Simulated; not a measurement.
**Surface bands of Mg(0001), 11 layers**

Wanted: the surface levels of Mg(0001), 11 layers, and its levels against the vacuum.

Method: plane-wave DFT, PBE, built-in PAW.

### Step 1. Starting point

The cell holds 11 atoms: 11 Mg. Its edges and angles: a = 3.210 Å, b = 3.210 Å, c = 44.065 Å, α = 90.0°, β = 90.0°, γ = 60.0°. Vacuum lies along c.

### Step 2. Relaxing the slab

The structure is relaxed first, because levels and dipoles at a surface follow the positions of the outer atoms.

File input.yaml:

```yaml
crystal:
  lattice:
    - [3.21, 0.0, 0.0]
    - [1.605, 2.7799415461, 0.0]
    - [0.0, 0.0, 44.0652]
  atoms:
    - { symbol: Mg, position: [0.0, 0.0, 0.2042428038] }
    - { symbol: Mg, position: [0.6666666667, 0.6666666667, 0.2633942431] }
    - { symbol: Mg, position: [0.0, 0.0, 0.3225456823] }
    - { symbol: Mg, position: [0.6666666667, 0.6666666667, 0.3816971215] }
    - { symbol: Mg, position: [0.0, 0.0, 0.4408485608] }
    - { symbol: Mg, position: [0.6666666667, 0.6666666667, 0.5] }
    - { symbol: Mg, position: [0.0, 0.0, 0.5591514392] }
    - { symbol: Mg, position: [0.6666666667, 0.6666666667, 0.6183028785] }
    - { symbol: Mg, position: [0.0, 0.0, 0.6774543177] }
    - { symbol: Mg, position: [0.6666666667, 0.6666666667, 0.7366057569] }
    - { symbol: Mg, position: [0.0, 0.0, 0.7957571962] }
kpoints:
  mp_grid: { grid: [18, 18, 1] }
hamiltonian:
  xc: pbe
scf:
  occupations: { method: fermi_dirac, width: 0.1 }
  convergence: { dr2_threshold: 1.0e-08 }
efield:
  axis: 3
  dipole_correction: true
  ramp_position: 0.97
  ramp_width: 0.06
relax:
  f_tol: 0.01
  max_steps: 60
  constraints: [{ sites: [3, 4, 5, 6, 7] }]
output:
  write_potential: true
  write_density: true
  volumetric_format: npy
```

On the command line:

```bash
> dft run input.yaml --threads 4 --pin off --max-ram 6144MiB --backend cpu --events-out ev --progress --plain --runs-dir out
```

Numbers of over 12 decimals in the logs are rounded to 6 here.

What it wrote:

```text
Engine: dft, aarch64-unknown-linux-gnu
Pseudopotentials: kind: paw
Pseudopotential: Mg, paw, valence charge 10, recommended cutoff 420 eV (normal), Mg.paw
Functional definition: PBE
  parameter kappa = 0.804
  parameter beta = 0.066725
  exchange = pbe_x(kappa = kappa, mu = beta*pi^2/3)
  correlation = pbe_c(beta = beta)
Crystal: 11 atoms, lattice volume = 393.221 Å³
Basis set: ecut = 420 eV, 7827 PW (Γ), exchange–correlation on 48×48×600 points (8 copies of the dense FFT grid, shifted against one another)
Bands: 66, of which v1, the nominal top of the filled ones, is band 55 counted from 1 (54 counted from 0)
Symmetry: 6 space group operations
k-points: 37 of 324 (time reversal used)
Non-local potential: Mg, projectors of the file, l = 0: 3, l = 1: 2, l = 2: 1
PAW form: soft (Blöchl's): semilocal exchange-correlation on the pseudo side does not see the compensation charge
PAW one-centre angular grid: Mg, 110 points (default); XC on 64 Gauss nodes
Initial density: superposition of atomic densities (neutral atoms: chi_scale 0, normalization atom), corrected by the library's trained network
Initial wavefunctions: pseudopotential atomic-orbital guess
Functional: x = pbe(κ = 0.804, μ = 0.219515), c = pbe(β = 0.066725)
SCF iter   1: F=—  HF=-21161.291218 eV  |F-HF|=—  |Δ(HF+E_count)|=         —  Δρ=8.95e-4  dr2=2.34e-1  ethr=1.77e-3  p=0.000 e·Å  D=1.80e-13 V/Å  ΔV_dip=-0.00 eV  dr2_dipole=3.99e-9  V_vac-E_F(+/−)=3.71/3.71 eV  ⟨swp⟩=13.2  Hψ=12419  notcnv=0  defer=19
efield: sawtooth ramp at fractional position 0.9700 (set: `efield.ramp_position`, or a place that a band, a saddle search or an elastic batch's reference lends), width 0.0600; the density the first Hamiltonian is built on has a dipole p = 0.000 e·Å; the dipole correction subtracts the counter field D = 1.80e-13 V/Å, which shifts the + side's vacuum level by -0.00 eV against the − side's; the planar-averaged density in the ramp window peaks in size at 2.6e-5 e/Å³
preconditioner: auto → LDOS  [metal: Δε(μ)=0.018 eV  Ē_g=4.880 eV  σ=0.100 eV  W_gap=0.04  n_scr=30 (ndim 8)  ℏωp=8.8 eV  f_vac=0.323  D(μ)=4.98/eV (n_scr^D=20)  β→1.0]
SCF iter   2: F=—  HF=-21161.290311 eV  |F-HF|=—  |Δ(HF+E_count)|=   9.07e-4  Δρ=3.04e-4  dr2=1.43e-2  ethr=2.13e-4  p=-0.000 e·Å  D=-3.36e-6 V/Å  ΔV_dip=0.00 eV  dr2_dipole=1.40e-9  V_vac-E_F(+/−)=3.74/3.74 eV  ⟨swp⟩=1.5  Hψ=2885  notcnv=0  defer=22
SCF iter   3: F=—  HF=-21161.289791 eV  |F-HF|=—  |Δ(HF+E_count)|=   5.20e-4  Δρ=1.18e-4  dr2=5.29e-4  ethr=1.30e-5  p=-0.000 e·Å  D=-3.22e-6 V/Å  ΔV_dip=0.00 eV  dr2_dipole=1.88e-8  V_vac-E_F(+/−)=3.71/3.71 eV  ⟨swp⟩=2.0  Hψ=2785  notcnv=0  defer=22
SCF iter   4: F=—  HF=-21161.289770 eV  |F-HF|=—  |Δ(HF+E_count)|=   2.16e-5  Δρ=1.91e-5  dr2=4.23e-5  ethr=4.81e-7  p=-0.000 e·Å  D=-1.19e-6 V/Å  ΔV_dip=0.00 eV  dr2_dipole=1.88e-9  V_vac-E_F(+/−)=3.71/3.71 eV  ⟨swp⟩=2.1  Hψ=2785  notcnv=0  defer=22
SCF iter   5: F=—  HF=-21161.289836 eV  |F-HF|=—  |Δ(HF+E_count)|=   6.63e-5  Δρ=6.90e-6  dr2=4.61e-6  ethr=3.84e-8  p=-0.000 e·Å  D=-2.06e-7 V/Å  ΔV_dip=0.00 eV  dr2_dipole=1.58e-11  V_vac-E_F(+/−)=3.71/3.71 eV  ⟨swp⟩=1.6  Hψ=2474  notcnv=0  defer=22
SCF iter   6: F=—  HF=-21161.289740 eV  |F-HF|=—  |Δ(HF+E_count)|=   9.63e-5  Δρ=1.86e-6  dr2=1.97e-7  ethr=4.19e-9  p=-0.000 e·Å  D=-1.07e-7 V/Å  ΔV_dip=0.00 eV  dr2_dipole=7.81e-12  V_vac-E_F(+/−)=3.71/3.71 eV  ⟨swp⟩=1.9  Hψ=2603  notcnv=0  defer=22
SCF iter   7: F=-21161.289740 eV  HF=-21161.289740 eV  |F-HF|=7.46e-10  |Δ(HF+E_count)|=   1.32e-8  Δρ=3.33e-7  dr2=7.57e-10  ethr=9.09e-12  p=-0.000 e·Å  D=-2.47e-8 V/Å  ΔV_dip=0.00 eV  dr2_dipole=8.19e-13  V_vac-E_F(+/−)=3.71/3.71 eV  ⟨swp⟩=8.2  Hψ=15144  notcnv=0
SCF 1 converged in 7 iterations: F = -21161.289740 eV  dr2 = 7.57e-10
  greatest PAW one-centre occupation: 1.000 electrons in one spin orbital (limit 2), on the Mg atom at site 1 (counted from 0), in its partial waves of l = 0
relax step   1: F+E_penalty+E_count = -21161.28973965 eV  Δ(F+E_penalty+E_count) = +0.000e0 eV  max|allowed force component| = 3.990e-2 eV/Å  Δτ_max = 0.0000 Å  (7 SCF iters, accepted)
Initial density: handed on by an earlier stage of this run
Initial wavefunctions: those handed on with the density
iter 1 solved again at ethr=1.54e-5 eV; its pass at ethr=3.10e-3 eV (dr2=1.69e-2 eV) is discarded
SCF iter   1: F=—  HF=-21161.291187 eV  |F-HF|=—  |Δ(HF+E_count)|=         —  Δρ=3.11e-4  dr2=6.17e-3  ethr=1.54e-5  p=-0.000 e·Å  D=-2.47e-8 V/Å  ΔV_dip=0.00 eV  dr2_dipole=1.69e-12  V_vac-E_F(+/−)=3.71/3.71 eV  ⟨swp⟩=2.0  Hψ=7415  notcnv=0  defer=28
efield: sawtooth ramp at fractional position 0.9700 (set: `efield.ramp_position`, or a place that a band, a saddle search or an elastic batch's reference lends), width 0.0600; the density the first Hamiltonian is built on has a dipole p = -0.000 e·Å; the dipole correction subtracts the counter field D = -2.47e-8 V/Å, which shifts the + side's vacuum level by +0.00 eV against the − side's; the planar-averaged density in the ramp window peaks in size at 8.8e-7 e/Å³
preconditioner: auto → LDOS  [metal: Δε(μ)=0.002 eV  Ē_g=4.882 eV  σ=0.100 eV  W_gap=0.01  n_scr=30 (ndim 8)  ℏωp=8.8 eV  f_vac=0.323  D(μ)=4.95/eV (n_scr^D=20)  β→1.0]
SCF iter   2: F=—  HF=-21161.291072 eV  |F-HF|=—  |Δ(HF+E_count)|=   1.15e-4  Δρ=7.07e-5  dr2=7.21e-5  ethr=5.61e-6  p=0.000 e·Å  D=6.39e-8 V/Å  ΔV_dip=-0.00 eV  dr2_dipole=3.08e-13  V_vac-E_F(+/−)=3.70/3.70 eV  ⟨swp⟩=1.5  Hψ=2436  notcnv=0  defer=28
SCF iter   3: F=—  HF=-21161.291117 eV  |F-HF|=—  |Δ(HF+E_count)|=   4.50e-5  Δρ=1.85e-5  dr2=4.74e-6  ethr=6.55e-8  p=-0.000 e·Å  D=-9.76e-8 V/Å  ΔV_dip=0.00 eV  dr2_dipole=4.46e-12  V_vac-E_F(+/−)=3.70/3.70 eV  ⟨swp⟩=2.0  Hψ=2922  notcnv=0  defer=28
SCF iter   4: F=—  HF=-21161.291023 eV  |F-HF|=—  |Δ(HF+E_count)|=   9.37e-5  Δρ=4.24e-6  dr2=1.35e-7  ethr=4.31e-9  p=0.000 e·Å  D=3.10e-9 V/Å  ΔV_dip=-0.00 eV  dr2_dipole=1.41e-12  V_vac-E_F(+/−)=3.70/3.70 eV  ⟨swp⟩=2.1  Hψ=2818  notcnv=0  defer=28
SCF iter   5: F=—  HF=-21161.291023 eV  |F-HF|=—  |Δ(HF+E_count)|=   8.59e-8  Δρ=9.53e-7  dr2=1.09e-8  ethr=9.09e-12  p=-0.000 e·Å  D=-1.33e-8 V/Å  ΔV_dip=0.00 eV  dr2_dipole=3.09e-14  V_vac-E_F(+/−)=3.70/3.70 eV  ⟨swp⟩=10.1  Hψ=14623  notcnv=0
SCF iter   6: F=-21161.291023 eV  HF=-21161.291023 eV  |F-HF|=2.04e-10  |Δ(HF+E_count)|=   3.63e-9  Δρ=2.63e-7  dr2=5.60e-10  ethr=9.09e-12  p=-0.000 e·Å  D=-2.21e-9 V/Å  ΔV_dip=0.00 eV  dr2_dipole=2.32e-14  V_vac-E_F(+/−)=3.70/3.70 eV  ⟨swp⟩=8.2  Hψ=12513  notcnv=0
SCF 2 converged in 6 iterations: F = -21161.291023 eV  dr2 = 5.60e-10
  greatest PAW one-centre occupation: 1.000 electrons in one spin orbital (limit 2), on the Mg atom at site 9 (counted from 0), in its partial waves of l = 0
relax step   2: F+E_penalty+E_count = -21161.29102326 eV  Δ(F+E_penalty+E_count) = -1.284e-3 eV  max|allowed force component| = 8.733e-3 eV/Å  Δτ_max = 0.0312 Å  (6 SCF iters, accepted)
NSCF: frozen V_eff on 37 k-points
the band table was solved once a step of the walk had ended and its energy, with any forces and stress, was formed, with the checks that follow a solve (11662 applications of the Hamiltonian). They found nothing against the state; the energy, forces and stress were not computed again (output.eigenvalues in the input reference)
WARN: The output density's exchange-correlation potential varies sharply where the density is thin. Do not read a vacuum level from v_tot or v_xc, or from such a field of the output density. On a cell that repeats whose density bears no net charge and no dipole along the vacuum's axis use v_es (v_loc + v_h of the components); under efield.dipole_correction with no amplitude use v_es + v_field, which holds any externa [...]
SCF converged after 6 iterations
Free energy (F): -21161.291023 eV
Harris-Foulkes:  -21161.291023 eV  (|F-HF|=2.04e-10)
Internal energy: -21161.130270 eV  (E = F + TS)
E sigma→0 (E₀):  -21161.210647 eV
Entropy (-TS):   -0.160753 eV (-14.614 meV/atom)
Fermi energy:    2.344671 eV
Dipole field:    D = 0.000000 V/Å  (p = 0.000000 e·Å, saw-weighted, corrected)
Work function:   Φ+ = 3.7049 eV   Φ− = 3.7049 eV
Levels:          The Fermi level and band energies are counted from a zero that moves with the ramp; work functions are not
--- Per-component energies (eV) ---
  E_band       = -4297.568441
  E_kinetic    = 820.916113
  E_local      = -129970.539329  (includes V_loc(G=0)·N_el)
  E_nonlocal   = 1052.868182
  E_hartree    = 62256.296292
  E_xc         = -310.719227
  E_vxc        = -400.743708  (∫ρ·V_xc dr)
  E_paw        = -3218.523019  (= ΣΔE_a)
  E_vpaw       = -312.662447  (= ΣTr[D̂ρ^β])
  E_aug_tail   = -0.000039  (compensation charges beyond the density's cutoff)
  E_efield     = 0.000000  (sawtooth field / dipole correction)
  E_vefield    = -0.000000  (∫n·V_field dr)
  E_ewald      = 48208.570758
  E_smearing   = -0.160753  (= −TS)
  E_closure    = -0.000000  (closes the sum)
  Σ components = -21161.291023   (vs F -21161.291023, Δ=0.00e0)
--- Forces (eV/Å), atoms counted from 1 ---
  atom   1  Mg    -0.00000000     0.00000000    -0.00448836
  atom   2  Mg     0.00000000    -0.00000000     0.00873261
  atom   3  Mg     0.00000000     0.00000000     0.00133631
  atom   4  Mg    -0.00000000    -0.00000000     0.02503067
  atom   5  Mg     0.00000000     0.00000000     0.00172208
  atom   6  Mg     0.00000000    -0.00000000    -0.00000000
  atom   7  Mg    -0.00000000     0.00000000    -0.00172208
  atom   8  Mg    -0.00000000    -0.00000000    -0.02503050
  atom   9  Mg    -0.00000000     0.00000000    -0.00133664
  atom  10  Mg    -0.00000000    -0.00000000    -0.00873254
  atom  11  Mg     0.00000000     0.00000000     0.00448845
  max |Σ_I F_I| component: 8.99e-9 eV/Å
--- Band table (eV; the first three rows and the last of 37) ---
  k-point 0: bands = [... 51 lower, -1.9105, -1.2326, -0.4760, 0.3669, 0.9900, 2.0541, 3.0029, 3.9325, ... 7 higher]
  k-point 1: bands = [... 51 lower, -1.8516, -1.1741, -0.4179, 0.4250, 1.0456, 2.1106, 3.0589, 3.9881, ... 7 higher]
  k-point 2: bands = [... 51 lower, -1.6751, -0.9988, -0.2438, 0.5989, 1.2125, 2.2797, 3.2261, 4.1537, ... 7 higher]
  k-point 36: bands = [... 51 lower, 2.0956, 2.0964, 2.2684, 2.3427, 2.3636, 2.4553, 2.6979, 2.7198, ... 7 higher]
--- Relaxed structure (2 steps of the walk, 2 accepted, 0 SCFs on fresh bases) ---
  F+E_penalty+E_count = -21161.29102326 eV   max|allowed force component| = 8.733e-3 eV/Å
  atoms:
    - { symbol: Mg, position: [7.844163084539299e-19, 0, 0.204689] }
    - { symbol: Mg, position: [0.666667, 0.666667, 0.264103] }
    - { symbol: Mg, position: [7.4433744921167935e-19, 0, 0.322969] }
    - { symbol: Mg, position: [0.666667, 0.666667, 0.381697] }
    - { symbol: Mg, position: [0.0, 0.0, 0.440849] }
    - { symbol: Mg, position: [0.666667, 0.666667, 0.5] }
    - { symbol: Mg, position: [0.0, 0.0, 0.559151] }
    - { symbol: Mg, position: [0.666667, 0.666667, 0.6183028785] }
    - { symbol: Mg, position: [-7.44333056269918e-19, 0, 0.677031] }
    - { symbol: Mg, position: [0.666667, 0.666667, 0.735897] }
    - { symbol: Mg, position: [-7.844175884612652e-19, 0, 0.795311] }
```

Elapsed: 42 s, on 4 threads of Arm Neoverse V1, shared host; peak memory 1.3 GiB.

Step by step:

```
step  energy less that of the first step (eV)  largest force component (eV/Å)
   1                                   0.0000                          0.0399
   2                                  -0.0013                          0.0087
```

The run keeps the 6 symmetry operations that it works with, so distortions that break them were not tested.

The atoms that moved most (Å):

```csv
atom,dx,dy,dz,length
Mg2,0.000,0.000,0.031,0.031
Mg10,0.000,0.000,-0.031,0.031
Mg11,0.000,0.000,-0.020,0.020
Mg1,0.000,0.000,0.020,0.020
Mg3,0.000,0.000,0.019,0.019
Mg9,0.000,0.000,-0.019,0.019
```

Final coordinates:

```cif
data_structure
_symmetry_space_group_name_H-M 'P 1'
_symmetry_Int_Tables_number 1
_cell_length_a 3.2100
_cell_length_b 3.2100
_cell_length_c 44.0652
_cell_angle_alpha 90.000
_cell_angle_beta 90.000
_cell_angle_gamma 60.000
_cell_volume 393.22
loop_
_atom_site_label
_atom_site_type_symbol
_atom_site_fract_x
_atom_site_fract_y
_atom_site_fract_z
_atom_site_occupancy
Mg1 Mg 0.00000 0.00000 0.20469 1
Mg2 Mg 0.66667 0.66667 0.26410 1
Mg3 Mg 0.00000 0.00000 0.32297 1
Mg4 Mg 0.66667 0.66667 0.38170 1
Mg5 Mg 0.00000 0.00000 0.44085 1
Mg6 Mg 0.66667 0.66667 0.50000 1
Mg7 Mg 0.00000 0.00000 0.55915 1
Mg8 Mg 0.66667 0.66667 0.61830 1
Mg9 Mg 0.00000 0.00000 0.67703 1
Mg10 Mg 0.66667 0.66667 0.73590 1
Mg11 Mg 0.00000 0.00000 0.79531 1
```

Numbers from this step:

| Quantity | Value |
| --- | --- |
| energy at zero smearing | -21161.2106 eV |
| work function, upper face | 3.705 eV |

The relaxation took 2 steps and lowered the energy by 0.0013 eV; the largest force on the free atoms ends at 0.0087 eV/Å.

The work function of the upper face is 3.70 eV.

(Part 1 of 2 ends here.)

[Logs are printed without paths, hosts, clocks, repeated set-up lines and the standing remarks that a program may print on its own settings, such as how far it seeks lower states.]

[Hosts, paths, dates, database ids (printed as entryN), source tags and the programs' standing remarks are cut or masked in the printed files.]

[Maps of the electrostatic potential energy from the program leave out the sawtooth potential of an applied field or a dipole correction, so their vacuum need not be flat; planar profiles and work functions include it.]
